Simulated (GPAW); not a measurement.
Computed results, one entry a study. Some values are withheld and marked by numbers in brackets.

## Screening of a field by 2H-MoSSe monolayer

The cell holds 3 atoms: 1 Se, 1 Mo and 1 S. Cell: a = 3.251 Å, b = 3.251 Å, c = 21.233 Å, α = 90.0°, β = 90.0°, γ = 120.0°. Vacuum lies along c.

```xyz
3
Lattice="3.2506 0.0000 0.0000 -1.6253 2.8151 0.0000 0.0000 0.0000 21.2327" Properties=species:S:1:pos:R:3
Se    0.0000    1.8767    9.0000
Mo    0.0000    0.0000   10.7043
S     0.0000    1.8767   12.2327
```

```yaml
method: GPAW, PAW setups; slab in vacuum (and 2 further levels or steps)
program: GPAW 26.7.0
settings_of_one_run: mode pw, cutoff 400 eV, PBE, k mesh (12, 12), fermi-dirac smearing, smearing width 0.05 eV, nbands 160, dipole on, probe 6.8 Å, vac 9 Å
cost: 10 runs, 16 min in all on 1 thread of Arm Neoverse V1, shared host (the runs of this entry)
notes: The levels nearest the Fermi level on the mesh lie 1.54 eV apart, so the slab is gapped there: the smearing puts the Fermi level inside the gap, and from either face the ionisation energy is the work function plus 0.80 eV. Both are Kohn-Sham levels on the mesh, and semilocal gaps are too small, so the affinity tends to come out too large and the ionisation energy too small. The relaxation of atoms and cell ran in a fully periodic cell without the dipole layer, so the atoms of this polar layer felt a small spurious field. The layer’s cell and atoms come from the relaxation; spin-orbit coupling and temperature are left out.
work_function_upper_and_lower_face_fermi_level_placed_in_the_gap_by_the_smearing: 5.239 and 4.483 eV
ionisation_energy_from_the_upper_face_highest_filled_level_on_the_mesh: 6.03 eV
electron_affinity_from_the_upper_face_lowest_empty_kohn_sham_level_on_the_mesh: 4.49 eV
dipole_along_the_normal: -0.0382 e Å
induced_dipole_per_field: [1]
out_of_plane_polarisability_per_area_alpha_eps_0_a: 5.34 Å
```

Q: Give the missing entries.

[1] induced dipole per field (2H-MoSSe monolayer): 0.270 e Å per V/Å. The field induces 0.270 e Å per V/Å, a polarisable thickness α/(ε0 A) of 5.34 Å beside 3.23 Å between the outermost nuclei. A perfect conductor would give the distance between its two image planes; a dielectric of thickness t gives t(1 - 1/ε).

[Logs are printed without paths, hosts, clocks, repeated set-up lines and the standing remarks that a program may print on its own settings, such as how far it seeks lower states.]

[Hosts, paths, dates, database ids (printed as entryN), source tags and the programs' standing remarks are cut or masked in the printed files.]
